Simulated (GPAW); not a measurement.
# Work function of 1T-CrSeTe monolayer at several levels, part 2 of 2

Wanted: work functions and dipole of 1T-CrSeTe monolayer, with the cost of each level.

GPAW 26.7.0; GPAW, PAW setups; layer in a repeated cell with vacuum, relaxation of atoms and in-plane cell (the session's first sound run).

So far, upper work function (eV): step 3 (the slab's potential, PBE, GPAW) 5.42; step 5 (self-consistent run: xc = "RPBE") 5.36; step 6 (OptPBE vdW: xc = "optPBE-vdW", GPAW, PAW setups, GPAW) 5.64; step 7 (self-consistent run: xc = "revPBE") 5.35; step 8 (self-consistent run: xc = "vdW-DF2", GPAW, PAW setups, GPAW) 5.76.

### 9. Real-space grid: mode = "fd"

A real-space grid is a second complete basis, so it checks the plane-wave result.

File run.py:

```python
import json
import numpy as np
from ase import Atoms
from gpaw import GPAW

slab = Atoms(
    ['Te', 'Cr', 'Se'],
    positions=[
        [1.77613, 1.02545, 7.00000],
        [-0.00000, 0.00000, 8.84632],
        [0.00000, 2.05090, 10.19538]],
    cell=[[3.55226, -0.0, 0.0], [-1.77613, 3.07635, 0.0], [0.0, 0.0, 17.1954]],
    pbc=[True, True, False],
    magmoms=[0.0, 3.0, 0.0])

slab.calc = GPAW(mode='fd', h=0.18, xc='PBE', kpts={'size': (9, 9, 1), 'gamma': True},
                 occupations={'name': 'fermi-dirac', 'width': 0.05}, nbands='160%',
                 convergence={'density': 1e-05}, maxiter=200,
                 poissonsolver={'dipolelayer': 'xy'},
                 symmetry={'tolerance': 1e-3}, txt='slab.txt')
result = {}
energy = slab.get_potential_energy()
fermi = slab.calc.get_fermi_level()
v = slab.calc.get_electrostatic_potential().mean((0, 1)) - fermi
n = slab.calc.get_pseudo_density().mean((0, 1))
L = slab.cell[2, 2]
z = np.arange(len(v)) * L / len(v)
low, high = slab.positions[:, 2].min(), slab.positions[:, 2].max()
below, above = np.interp([low - 4.8, high + 4.8], z, v)
slopes = [np.interp(x, z, np.gradient(v, z)) for x in (low - 4.8, high + 4.8)]
eps = np.array([[slab.calc.get_eigenvalues(k, s) for k in range(len(slab.calc.get_ibz_k_points()))]
                for s in range(slab.calc.get_number_of_spins())]) - fermi
top, bottom = eps[eps < 0].max(), eps[eps > 0].min()
dipole = slab.get_dipole_moment()[2]
print(f'energy {energy:.4f} eV, Fermi level {fermi:.4f} eV, dipole {dipole:.5f} e A')
print(f'potential 4.8 A off the faces, from the Fermi level: lower {below:.4f} eV, upper {above:.4f} eV')
print(f'slope of the potential there: lower {slopes[0]:.5f}, upper {slopes[1]:.5f} eV/A')
print(f'nearest levels on the mesh: {top:.4f} and {bottom:.4f} eV')
print('magnetic moment', round(slab.get_magnetic_moment(), 3))
result.update(energy=energy, fermi=fermi, dipole=dipole, below=below, above=above, slopes=slopes, edges=[top, bottom],
              z=z.tolist(), v=v.tolist(), n=n.tolist(), positions=slab.positions.tolist(),
              forces=slab.get_forces(apply_constraint=False).tolist(), moments=slab.get_magnetic_moments().tolist())
json.dump(result, open('result.json', 'w'))
```

On the command line:

```bash
OMP_NUM_THREADS=1 OPENBLAS_NUM_THREADS=1 python run.py
```

Run time: 80 s. Hardware: 1 thread of AMD EPYC 9B45 (Zen 5), shared host; peak memory 0.4 GiB.

Numbers from this step:

| Property | Result |
| --- | --- |
| dipole along the normal | -0.02508 e·Å |
| levels nearest the Fermi level on the mesh | -0.05713, 0.002044 eV from the Fermi level |
| upper work function | 5.423 eV |
| lower work function | 5.007 eV |
| site moments | -0.1161, 2.571, -0.1087 μB |
| sum of the site moments | 2.346 μB |

The upper face's work function is 5.423 eV, against 5.420 eV in the first plane-wave PBE run at this geometry.

### 10. Atomic orbitals: mode = "lcao"

Atom-centred orbitals end a few angstrom from the surface, which tests how much the density's tail matters.

run.py: that of step 9 with these lines changed.

```diff
@@ -15,4 +15,4 @@
 
-slab.calc = GPAW(mode='fd', h=0.18, xc='PBE', kpts={'size': (9, 9, 1), 'gamma': True},
-                 occupations={'name': 'fermi-dirac', 'width': 0.05}, nbands='160%',
+slab.calc = GPAW(mode='lcao', basis='dzp', h=0.18, xc='PBE', kpts={'size': (9, 9, 1), 'gamma': True},
+                 occupations={'name': 'fermi-dirac', 'width': 0.05}, nbands='120%',
                  convergence={'density': 1e-05}, maxiter=200,
```

The job ended after 42 s (1 thread; peak memory 0.25 GiB).

Numbers from this step:

| Item | Value |
| --- | --- |
| dipole along the normal | -0.01146 e·Å |
| levels nearest the Fermi level on the mesh | -0.05506, 5.48e-4 eV from the Fermi level |
| upper work function | 5.291 eV |
| lower work function | 5.102 eV |
| site moments | -0.1263, 2.559, -0.1153 μB |
| sum of the site moments | 2.317 μB |

The upper face's work function is 5.291 eV, against 5.420 eV in the first plane-wave PBE run at this geometry.

### 11. Cost and result by level

Times are for 1 thread of AMD EPYC 9B45 (Zen 5), shared host. The runs compared:

| no. | run | upper work function (eV) | lower work function (eV) | time | memory (GiB) |
| --- | --- | --- | --- | --- | --- |
| 1 | pw | 5.420 | 5.004 | 19 s | 0.22 |
| 2 | LDA | 5.562 | 5.231 | 20 s | 0.22 |
| 3 | RPBE | 5.355 | 4.911 | 18 s | 0.22 |
| 4 | optPBE vdW | 5.637 | 5.216 | 25 s | 0.37 |
| 5 | revPBE | 5.347 | 4.913 | 18 s | 0.22 |
| 6 | vdW DF2 | 5.758 | 5.340 | 24 s | 0.37 |
| 7 | fd | 5.423 | 5.007 | 80 s | 0.4 |
| 8 | lcao | 5.291 | 5.102 | 42 s | 0.25 |

### 12. Side by side

Results and costs are gathered.

This step: comparison of work functions, dipole and cost (GPAW 26.7.0).

Ladder, by row:

| step | code | work function, upper (eV) | work function, lower (eV) | dipole (e Å) | wall time (s) | peak memory (GiB) | threads |
| --- | --- | --- | --- | --- | --- | --- | --- |
| pw | GPAW | 5.42 | 5.004 | -0.02522 | 18.58 | 0.22 | 1 |
| LDA | GPAW | 5.562 | 5.231 | -0.02004 | 20.29 | 0.22 | 1 |
| RPBE | GPAW | 5.355 | 4.911 | -0.02691 | 17.91 | 0.22 | 1 |
| optPBE-vdW | GPAW | 5.637 | 5.216 | -0.0255 | 25.11 | 0.37 | 1 |
| revPBE | GPAW | 5.347 | 4.913 | -0.02629 | 17.78 | 0.22 | 1 |
| vdW-DF2 | GPAW | 5.758 | 5.34 | -0.02533 | 24.33 | 0.37 | 1 |
| fd | GPAW | 5.423 | 5.007 | -0.02508 | 79.99 | 0.4 | 1 |
| lcao | GPAW | 5.291 | 5.102 | -0.01146 | 42.28 | 0.25 | 1 |

### 13. A changed run

One more run, with changed settings.

This step: GPAW, PAW setups; slab in vacuum (GPAW 26.7.0).

run.py: that of step 10 with these lines changed.

```diff
@@ -3,3 +3,3 @@
 from ase import Atoms
-from gpaw import GPAW
+from gpaw import GPAW, PW
 
@@ -15,5 +15,5 @@
 
-slab.calc = GPAW(mode='lcao', basis='dzp', h=0.18, xc='PBE', kpts={'size': (9, 9, 1), 'gamma': True},
-                 occupations={'name': 'fermi-dirac', 'width': 0.05}, nbands='120%',
-                 convergence={'density': 1e-05}, maxiter=200,
+slab.calc = GPAW(mode=PW(400), xc='pbe96', kpts={'size': (9, 9, 1), 'gamma': True},
+                 occupations={'name': 'fermi-dirac', 'width': 0.05}, nbands='160%',
+                 convergence={'density': 1e-05}, maxiter=100,
                  poissonsolver={'dipolelayer': 'xy'},
```

Run time: 0.42 s. Hardware: 1 thread; peak memory 0.1 GiB.

The input was rejected at the start.

The program's message: “NameError: Unknown functional: pbe96.”

The change that led to it: xc = "pbe96".

### 14. What came out

| Property | Result |
| --- | --- |
| work function, upper and lower face | 5.420 and 5.004 eV |
| dipole along the normal | -0.0252 e Å |

In words: With plane waves and PBE the work function is 5.42 eV on the upper face and 5.00 eV on the lower. The two faces differ by 0.42 eV, the step that the slab's dipole makes (e p/(ε0 A) gives 0.42 eV), so the dipole layer is needed. Over the sound runs of the table the upper face's work function spans 5.291 (lcao) to 5.758 eV (vdW-DF2). Atomic orbitals miss the plane-wave value by -0.13 eV, since they describe the tail of the density in the vacuum poorly. The relaxation of atoms and cell ran in a fully periodic cell without the dipole layer, so the atoms of this polar layer felt a small spurious field. One magnetic start was tried; another order may lie lower. The layer's cell and atoms come from the relaxation; spin-orbit coupling and temperature are left out.

[Logs are printed without paths, hosts, clocks, repeated set-up lines and the standing remarks that a program may print on its own settings, such as how far it seeks lower states.]

[Hosts, paths, dates, database ids (printed as entryN), source tags and the programs' standing remarks are cut or masked in the printed files.]
